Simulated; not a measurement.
**Random alloy of the monoclinic HfO2-TiO2 line, x = 0.3125 (96 atoms): from LDA to hybrid functionals**

What does exact exchange change in random alloy of the monoclinic HfO2-TiO2 line, x = 0.3125 (96 atoms)?

Main program and level: unnamed code; Kohn-Sham DFT, PBE, PAW (set soft_2), plane waves.

Report form: the programs' logs are mostly left out.

## Step 1: Set-up

The cell holds 96 atoms: 22 Hf, 64 O and 10 Ti. Its edges and angles: a = 10.119 Å, b = 10.218 Å, c = 10.473 Å, α = 90.0°, β = 99.6°, γ = 90.0°. It derives from HfO2 (monoclinic HfO2-TiO2) and TiO2, repeated 2×2×2. Monoclinic HfO2-TiO2: 96 atoms, 10 of 32 Hf sites given to Ti at random, cell and internal coordinates interpolated linearly between the end members (Vegard's rule); not relaxed, displaced by a Gaussian of 0.02 Å. Lattice constants are starting values near those of PBE.

Before any run, some limits are plain. The host structure and its lattice constant were typed by rule, without a check against the phase diagram. Only the Γ point is sampled, in a cell whose shortest periodic width is 10 Å. The levels lack spin–orbit coupling, which is large for the heavy elements here.

## Step 2: Plane-wave single point

The first run fixes the reference, at a cutoff of 420 eV.

Input file input.yaml:

```yaml
crystal:
  lattice:
    - [10.11912, 0.0, 0.0]
    - [0.0, 10.21755, 0.0]
    - [-1.74665, 0.0, 10.32681]
  atoms:
    - { symbol: Hf, position: [0.14078, 0.01865, 0.10298] }
    - { symbol: Hf, position: [0.35936, 0.27154, 0.14154] }
    - { symbol: Hf, position: [0.36581, 0.47866, 0.39662] }
    - { symbol: Hf, position: [0.13657, 0.23301, 0.35001] }
    - { symbol: O, position: [0.03674, 0.16525, 0.1757] }
    - { symbol: O, position: [0.46053, 0.41566, 0.0748] }
    - { symbol: O, position: [0.46272, 0.33514, 0.32437] }
    - { symbol: O, position: [0.03943, 0.08576, 0.42447] }
    - { symbol: O, position: [0.22624, 0.37766, 0.23976] }
    - { symbol: O, position: [0.27383, 0.12848, 0.01103] }
    - { symbol: O, position: [0.2739, 0.12022, 0.25867] }
    - { symbol: O, position: [0.22283, 0.36969, 0.48998] }
    - { symbol: Ti, position: [0.1361, 0.02031, 0.60721] }
    - { symbol: Ti, position: [0.36342, 0.26947, 0.64428] }
    - { symbol: Ti, position: [0.36079, 0.48346, 0.8961] }
    - { symbol: Ti, position: [0.13719, 0.23052, 0.85807] }
    - { symbol: O, position: [0.03734, 0.16721, 0.67408] }
    - { symbol: O, position: [0.46219, 0.41376, 0.57582] }
    - { symbol: O, position: [0.46287, 0.33515, 0.82812] }
    - { symbol: O, position: [0.03914, 0.08456, 0.92521] }
    - { symbol: O, position: [0.22318, 0.38145, 0.74099] }
    - { symbol: O, position: [0.27489, 0.12996, 0.50985] }
    - { symbol: O, position: [0.27847, 0.12397, 0.76423] }
    - { symbol: O, position: [0.22157, 0.36817, 0.98902] }
    - { symbol: Hf, position: [0.13817, 0.52157, 0.10461] }
    - { symbol: Hf, position: [0.35853, 0.76925, 0.1476] }
    - { symbol: Ti, position: [0.36263, 0.98164, 0.39557] }
    - { symbol: Hf, position: [0.13749, 0.73052, 0.35479] }
    - { symbol: O, position: [0.03717, 0.66623, 0.1722] }
    - { symbol: O, position: [0.46412, 0.91624, 0.07869] }
    - { symbol: O, position: [0.46524, 0.83436, 0.32577] }
    - { symbol: O, position: [0.03576, 0.58483, 0.42365] }
    - { symbol: O, position: [0.22361, 0.87909, 0.2388] }
    - { symbol: O, position: [0.27729, 0.62812, 0.01237] }
    - { symbol: O, position: [0.27593, 0.62216, 0.25788] }
    - { symbol: O, position: [0.22452, 0.87245, 0.48815] }
    - { symbol: Ti, position: [0.13676, 0.51991, 0.60134] }
    - { symbol: Ti, position: [0.36259, 0.77151, 0.64434] }
    - { symbol: Hf, position: [0.36293, 0.97758, 0.89593] }
    - { symbol: Hf, position: [0.13469, 0.73235, 0.85479] }
    - { symbol: O, position: [0.03738, 0.66448, 0.67597] }
    - { symbol: O, position: [0.4673, 0.91236, 0.57889] }
    - { symbol: O, position: [0.46582, 0.83466, 0.82418] }
    - { symbol: O, position: [0.0385, 0.58365, 0.92233] }
    - { symbol: O, position: [0.22233, 0.88008, 0.74154] }
    - { symbol: O, position: [0.27389, 0.63002, 0.50778] }
    - { symbol: O, position: [0.27702, 0.62109, 0.75964] }
    - { symbol: O, position: [0.22455, 0.8727, 0.99145] }
    - { symbol: Hf, position: [0.63882, 0.02012, 0.10415] }
    - { symbol: Hf, position: [0.8637, 0.27031, 0.14732] }
    - { symbol: Hf, position: [0.86198, 0.47538, 0.39801] }
    - { symbol: Hf, position: [0.64204, 0.23101, 0.35381] }
    - { symbol: O, position: [0.53674, 0.16577, 0.17353] }
    - { symbol: O, position: [0.96045, 0.41499, 0.07457] }
    - { symbol: O, position: [0.96366, 0.33342, 0.32746] }
    - { symbol: O, position: [0.53673, 0.08593, 0.42391] }
    - { symbol: O, position: [0.72861, 0.37529, 0.23875] }
    - { symbol: O, position: [0.7772, 0.13395, 0.00952] }
    - { symbol: O, position: [0.77603, 0.12056, 0.26258] }
    - { symbol: O, position: [0.72383, 0.37233, 0.48938] }
    - { symbol: Ti, position: [0.6354, 0.02046, 0.60497] }
    - { symbol: Hf, position: [0.8646, 0.26963, 0.6448] }
    - { symbol: Hf, position: [0.86346, 0.48062, 0.89654] }
    - { symbol: Hf, position: [0.63773, 0.23242, 0.85472] }
    - { symbol: O, position: [0.54098, 0.16817, 0.67478] }
    - { symbol: O, position: [0.95992, 0.41718, 0.57731] }
    - { symbol: O, position: [0.96447, 0.33604, 0.82572] }
    - { symbol: O, position: [0.53928, 0.0829, 0.92729] }
    - { symbol: O, position: [0.72132, 0.37555, 0.7368] }
    - { symbol: O, position: [0.77439, 0.12681, 0.51379] }
    - { symbol: O, position: [0.77523, 0.11837, 0.76216] }
    - { symbol: O, position: [0.72363, 0.36858, 0.9917] }
    - { symbol: Hf, position: [0.63945, 0.519, 0.10673] }
    - { symbol: Hf, position: [0.86267, 0.77302, 0.14697] }
    - { symbol: Hf, position: [0.86492, 0.98036, 0.39364] }
    - { symbol: Ti, position: [0.64252, 0.72908, 0.35361] }
    - { symbol: O, position: [0.5357, 0.6656, 0.17397] }
    - { symbol: O, position: [0.964, 0.91729, 0.07997] }
    [... 12 atom lines left out ...]
    - { symbol: O, position: [0.96491, 0.83702, 0.82797] }
    - { symbol: O, position: [0.53846, 0.58228, 0.92182] }
    - { symbol: O, position: [0.72157, 0.88141, 0.73951] }
    - { symbol: O, position: [0.77812, 0.62747, 0.50915] }
    - { symbol: O, position: [0.77571, 0.6228, 0.76012] }
    - { symbol: O, position: [0.72498, 0.87103, 0.99034] }
kpoints:
  mp_grid: { grid: [1, 1, 1] }
hamiltonian:
  xc: pbe
scf:
  occupations: { method: fermi_dirac, width: 0.025 }
output:
  forces: true
  stress: true
  populations: true
  dos:
    method: { smearing: { sigma: 0.08 } }
    de: 0.1
    projected: { site_lists: { Hf: [Hf], O: [O], Ti: [Ti] } }
  eigenvalues: true
  write_density: true
  write_potential: true
  volumetric_format: npy
```

The run is started by

```
$ dft run input.yaml --threads 4 --pin off --max-ram 8192MiB --backend cpu --events-out ev --progress --plain --runs-dir out
```

Wall time 34 s (4 threads of AMD EPYC 7B13 (Zen 3), shared host); peak memory 2 GiB.

The run gave:

```
free energy                                      : -407335.7016 eV
free energy per atom                             : -4243.0802 eV/atom
SCF cycles                                       : 12
pressure                                         : 4.209 GPa
r.m.s. force component                           : 0.7323 eV/Å
longest force                                    : 2.597 eV/Å
Fermi energy                                     : 13.89 eV
gap (highest filled to lowest empty level) : 2.175 eV
spilling of the projection                       : 0.002705
```

The r.m.s. force component of 0.73 eV/Å and the pressure of 4.2 GPa set the scale for the differences below.

## Step 3: Functional HSE06

HSE06 mixes in a quarter of exact exchange at short range, which counters self-interaction, at a higher cost.

This step: Kohn-Sham DFT, HSE06, PAW (set soft_2), plane waves.

Edit input.yaml of step 2 so:

```diff
@@ -10,3 +10,3 @@
 hamiltonian:
-  xc: pbe
+  xc: hse06
 scf:
@@ -22,4 +22 @@
   eigenvalues: true
-  write_density: true
-  write_potential: true
-  volumetric_format: npy
```

Wall time 9 min (4 threads); peak memory 5.1 GiB.

The program notes that the exchange threshold is loose for the stress and the SCF threshold is loose for the stress.

Forces differ from the reference by 109 meV/Å r.m.s., 15 % of their size; the pressure by -6.6 GPa and the gap by +1.5 eV. It took 9 min and 28 cycles; the reference's time can't be set against it, since the two runs asked for unlike analyses.

Numbers from this run:

```yaml
free_energy: -407330.9156 eV
free_energy_per_atom: -4243.0304 eV/atom
scf_cycles: 28
pressure: -2.351 GPa
r_m_s_force_component: 0.7821 eV/Å
longest_force: 2.741 eV/Å
fermi_energy: 13.61 eV
spacing_of_highest_filled_and_lowest_empty_level: 3.66 eV
spilling_of_the_projection: 0.003128
```

Length of the force by element and coordination:

| element | coordination | atoms | mean length of the force (eV/Å) | spread | least | most |
| --- | --- | --- | --- | --- | --- | --- |
| Hf | all | 22 | 1.12 | 0.395 | 0.324 | 1.85 |
| O | all | 64 | 1.29 | 0.668 | 0.131 | 2.74 |
| O | 3 | 32 | 1.56 | 0.743 | 0.262 | 2.74 |
| O | 4 | 32 | 1.01 | 0.432 | 0.131 | 1.79 |
| Ti | all | 10 | 0.988 | 0.314 | 0.320 | 1.50 |

Löwdin charges by element and coordination (they lack the spilled electrons, 0.035 e an atom on average):

| element | coordination | atoms | mean charge (e) | spread | least | most |
| --- | --- | --- | --- | --- | --- | --- |
| Hf | all | 22 | 1.53 | 0.0088 | 1.51 | 1.55 |
| O | all | 64 | -0.724 | 0.0271 | -0.777 | -0.68 |
| O | 3 | 32 | -0.700 | 0.0088 | -0.715 | -0.68 |
| O | 4 | 32 | -0.749 | 0.0135 | -0.777 | -0.726 |
| Ti | all | 10 | 1.61 | 0.0044 | 1.61 | 1.62 |

States in the cell by windows of 1 eV, zero at the Fermi level; the larger projections on atomic orbitals stand beside the total:

| from (eV) | to (eV) | total | O p | Hf d | Ti d | Hf f |
| --- | --- | --- | --- | --- | --- | --- |
| -18 | -15 | 0.0 | 0.0 | 0.0 | 0.0 | 0.0 |
| -15 | -14 | 308.0 | 0.9 | 0.2 | 0.0 | 306.2 |
| -14 | -9 | 0.0 | 0.0 | 0.0 | 0.0 | 0.0 |
| -9 | -8 | 0.1 | 0.0 | 0.0 | 0.0 | 0.0 |
| -8 | -7 | 21.8 | 15.6 | 3.8 | 0.7 | 0.0 |
| -7 | -6 | 78.8 | 57.4 | 12.9 | 4.7 | 0.1 |
| -6 | -5 | 59.0 | 45.6 | 6.3 | 3.8 | 0.1 |
| -5 | -4 | 74.0 | 61.7 | 5.4 | 3.6 | 0.2 |
| -4 | -3 | 78.8 | 68.4 | 4.4 | 3.4 | 0.2 |
| -3 | -2 | 68.2 | 63.0 | 1.9 | 1.7 | 0.2 |
| -2 | -1 | 3.3 | 3.3 | 0.0 | 0.0 | 0.0 |
| -1 | 1 | 0.0 | 0.0 | 0.0 | 0.0 | 0.0 |
| 1 | 2 | 7.6 | 0.6 | 0.2 | 6.7 | 0.0 |
| 2 | 3 | 43.8 | 4.7 | 1.3 | 36.4 | 0.0 |
| 3 | 4 | 33.1 | 5.5 | 2.3 | 23.0 | 0.0 |
| 4 | 5 | 26.4 | 4.7 | 10.2 | 9.7 | 0.0 |

The curve was stored every 0.100 eV, coarse against its broadening of 0.08 eV, so these counts are rough.

Between -26 and -18 eV lie 128 more states.

The stored curve holds about 820 of the 1076 electrons; the rest, give or take the few that broadening carries across the Fermi level, lie in deeper levels below its range.

The levels nearest the highest filled one (over half full), pooled over k-points and spins:

| level less the highest filled one (eV) | occupation |
| --- | --- |
| -0.479 | 2 |
| -0.449 | 2 |
| -0.422 | 2 |
| -0.198 | 2 |
| -0.153 | 2 |
| 0 | 2 |
| 3.66 | 0 |
| 3.72 | 0 |
| 3.80 | 0 |
| 3.85 | 0 |
| 3.87 | 0 |
| 3.93 | 0 |

## Step 4: Functional r2SCAN (500 eV)

The meta-GGA r2SCAN uses the kinetic energy density as well as the density and its gradient. Besides, the cutoff goes from 420 to 500 eV.

This step: Kohn-Sham DFT, r2SCAN, PAW (set soft_2), plane waves.

Edit input.yaml of step 3 so:

```diff
@@ -10,3 +10,3 @@
 hamiltonian:
-  xc: hse06
+  xc: r2scan
 scf:
```

Wall time 52 s (4 threads); peak memory 3.7 GiB.

Forces differ from the reference by 37 meV/Å r.m.s., 5.1 % of their size; the pressure by -5.6 GPa and the gap by +0.32 eV. It took 52 s and 12 cycles; the reference's time can't be set against it, since the two runs asked for unlike analyses.

## Step 5: Functional LDA

LDA has no gradient correction and tends to overbind.

This step: Kohn-Sham DFT, LDA, PAW (set soft_2), plane waves.

Edit input.yaml of step 4 so:

```diff
@@ -10,3 +10,3 @@
 hamiltonian:
-  xc: r2scan
+  xc: lda
 scf:
```

Elapsed: 30 s, on 4 threads; peak memory 1.9 GiB; 1.9 min of CPU time.

Forces differ from the reference by 94 meV/Å r.m.s., 13 % of their size; the pressure by -14 GPa and the gap by -0.071 eV.

## Step 6: Functional PBEsol

PBEsol restores the gradient expansion of exchange for slowly varying densities and usually gives shorter bonds in solids than PBE.

This step: Kohn-Sham DFT, PBEsol, PAW (set soft_2), plane waves.

Edit input.yaml of step 5 so:

```diff
@@ -10,3 +10,3 @@
 hamiltonian:
-  xc: lda
+  xc: pbesol
 scf:
```

Run time: 30 s. Hardware: 4 threads; peak memory 2.1 GiB; 1.9 min of CPU time.

Forces differ from the reference by 50 meV/Å r.m.s., 6.8 % of their size; the pressure by -7.5 GPa and the gap by -0.022 eV.

## Step 7: A changed input

A doubtful change is made on purpose, to see how the program answers.

This step: Kohn-Sham DFT, PBE, PAW (set soft_2), plane waves.

input.yaml, the sections that differ from step 6:

```yaml
hamiltonian:
  xc: pbe
scf:
  max_iter: 75
output:
  forces: true
# crystal, kpoints: as in step 6
```

Elapsed: 0.03 s, on 4 threads; peak memory 0.028 GiB.

The run ended with an error.

The program's message: “Error: YAML parse error: `scf.occupations.method` is required: fixed only where the cell keeps a band gap throughout the run, explicit beside scf.occupations.values (under evaluate: without them), els …”

The fault in the input: no occupation method (scf.occupations.method removed and scf.occupations.width removed). The fix is to set scf.occupations.method back to "fermi_dirac" and set scf.occupations.width back to 0.025.

## Step 8: What each setting buys

Each row is set against the plane-wave reference (Kohn-Sham DFT, PBE, PAW (set soft_2), plane waves; r.m.s. force component 0.732 eV/Å). Times are for 4 threads of AMD EPYC 7B13 (Zen 3), shared host. The reference's time includes grids, which some other runs skip.

| run | Δ force, r.m.s. (meV/Å) | share of r.m.s. force (%) | Δ pressure (GPa) | Δ gap (eV) | cycles | time | host memory (GiB) |
| --- | --- | --- | --- | --- | --- | --- | --- |
| reference | - | - | - | - | 12 | 34 s | 2.0 |
| functional HSE06 | 109 | 14.9 | -6.56 | 1.48 | 28 | 9 min | 5.1 |
| functional r2SCAN (500 eV) | 37.3 | 5.09 | -5.59 | 0.315 | 12 | 52 s | 3.7 |
| functional LDA | 93.6 | 12.8 | -13.7 | -0.0715 | 13 | 30 s | 1.9 |
| functional PBEsol | 50.0 | 6.82 | -7.46 | -0.0217 | 12 | 30 s | 2.1 |

## Step 9: The reference in detail

The comparisons rest on this run, so its electronic structure is set out here.

Neighbours are counted within 2.82 Å (O-Hf), 2.64 Å (O-Ti).

Length of the force by element and coordination:

| element | coordination | atoms | mean length of the force (eV/Å) | spread | least | most |
| --- | --- | --- | --- | --- | --- | --- |
| Hf | all | 22 | 1.13 | 0.430 | 0.303 | 1.95 |
| O | all | 64 | 1.20 | 0.600 | 0.211 | 2.60 |
| O | 3 | 32 | 1.46 | 0.671 | 0.211 | 2.60 |
| O | 4 | 32 | 0.934 | 0.365 | 0.228 | 1.67 |
| Ti | all | 10 | 0.826 | 0.290 | 0.229 | 1.34 |

Löwdin charges by element and coordination (they lack the spilled electrons, 0.030 e an atom on average):

| element | coordination | atoms | mean charge (e) | spread | least | most |
| --- | --- | --- | --- | --- | --- | --- |
| Hf | all | 22 | 1.39 | 0.0078 | 1.38 | 1.41 |
| O | all | 64 | -0.654 | 0.0265 | -0.696 | -0.610 |
| O | 3 | 32 | -0.629 | 0.0083 | -0.643 | -0.610 |
| O | 4 | 32 | -0.680 | 0.0079 | -0.696 | -0.664 |
| Ti | all | 10 | 1.42 | 0.0042 | 1.41 | 1.43 |

Density of states as counts of states in windows of 1 eV (from the Fermi level), total and the larger projections:

| from (eV) | to (eV) | total | O p | Hf d | Ti d | Hf f |
| --- | --- | --- | --- | --- | --- | --- |
| -14 | -12 | 0.0 | 0.0 | 0.0 | 0.0 | 0.0 |
| -12 | -11 | 242.2 | 1.1 | 0.1 | 0.0 | 240.6 |
| -11 | -10 | 65.8 | 0.3 | 0.0 | 0.0 | 65.3 |
| -10 | -7 | 0.0 | 0.0 | 0.0 | 0.0 | 0.0 |
| -7 | -6 | 16.5 | 11.5 | 3.1 | 0.5 | 0.1 |
| -6 | -5 | 80.3 | 57.2 | 14.3 | 4.8 | 0.2 |
| -5 | -4 | 66.1 | 50.1 | 7.5 | 4.7 | 0.3 |
| -4 | -3 | 80.2 | 66.0 | 6.2 | 4.4 | 0.4 |
| -3 | -2 | 90.4 | 78.5 | 5.0 | 4.1 | 0.3 |
| -2 | -1 | 50.5 | 46.8 | 1.3 | 1.3 | 0.2 |
| -1 | 0 | 0.0 | 0.0 | 0.0 | 0.0 | 0.0 |
| 0 | 1 | 0.4 | 0.0 | 0.0 | 0.4 | 0.0 |
| 1 | 2 | 44.5 | 5.4 | 1.2 | 36.7 | 0.0 |
| 2 | 3 | 29.3 | 4.9 | 1.7 | 20.8 | 0.0 |
| 3 | 4 | 34.6 | 6.7 | 10.2 | 15.5 | 0.0 |
| 4 | 5 | 44.0 | 6.4 | 32.6 | 2.2 | 0.0 |

The curve was stored every 0.10 eV, coarse against its broadening of 0.08 eV, so these counts are rough.

Between -26 and -14 eV lie 128 more states.

The stored curve holds about 820 of the 1076 electrons; the rest, give or take the few that broadening carries across the Fermi level, lie in deeper levels below its range.

The levels nearest the highest filled one (over half full), pooled over k-points and spins:

| level less the highest filled one (eV) | occupation |
| --- | --- |
| -0.441 | 2 |
| -0.410 | 2 |
| -0.390 | 2 |
| -0.183 | 2 |
| -0.134 | 2 |
| 0 | 2 |
| 2.17 | 0 |
| 2.22 | 0 |
| 2.31 | 0 |
| 2.35 | 0 |
| 2.36 | 0 |
| 2.40 | 0 |

Valence density in the bc plane at fractional x = 0.135, with atoms of Hf and Ti within 0.2 Å of it. It is the smooth field of the valence electrons, not physical close to the nuclei.

Ten steps, logarithmic in the rise over the least value, from '_' (0 e/Å³) to '@' (29 e/Å³), each cell a mean:
```
__........________..::::..____....................::....__
__........::====::......________......::==++==::......____
____....::++##**++::______________..::++%%@@%%++..________
________::**####++::________________::++%%@@@@**::________
________..--++++--..________________..--**##**==..________
________..................____________..::::::........____
______........____..........________........____..::....__
==--::........______........----::........________......::
##**++::..______________..--****++--....______________::++
####++::________________..==####**--..________________::**
++++--..________________..--++**++::__________________..==
........__________............::....____________..........
__........______....::....______......................____
__........--====--......________......::==++==::......____
____....--**%%%%**--..____________..::++%%@@%%++..________
______..--##@@@@##==..______________::**@@@@%%++..________
________::++##%%**::..______________..==**##**==..________
________..::----::........__________....::--::........____
______........____..........__..__..........____..::....__
++==--........______......::==++==::......________....::--
@@%%**::..______________::++%%@@##++....____________..--##
@@@@##--________________::**@@@@%%++..______________..==%%
####++::________________..==####**--..______________..--**
----::..__________..........::--::..____________........::
```
Columns run along b (10.2 Å), rows up along c (10.5 Å). Atoms in or near the plane, at fractional coordinates: Hf at (0.02, 0.10), Hf at (0.23, 0.35), Ti at (0.02, 0.61), Ti at (0.23, 0.86), Hf at (0.52, 0.10), Hf at (0.73, 0.35), Ti at (0.52, 0.60), Hf at (0.73, 0.85).

(Part 1 of 2 ends here.)

[Logs are printed without paths, hosts, clocks, repeated set-up lines and the standing remarks that a program may print on its own settings, such as how far it seeks lower states.]

[Hosts, paths, dates, database ids (printed as entryN), source tags and the programs' standing remarks are cut or masked in the printed files.]
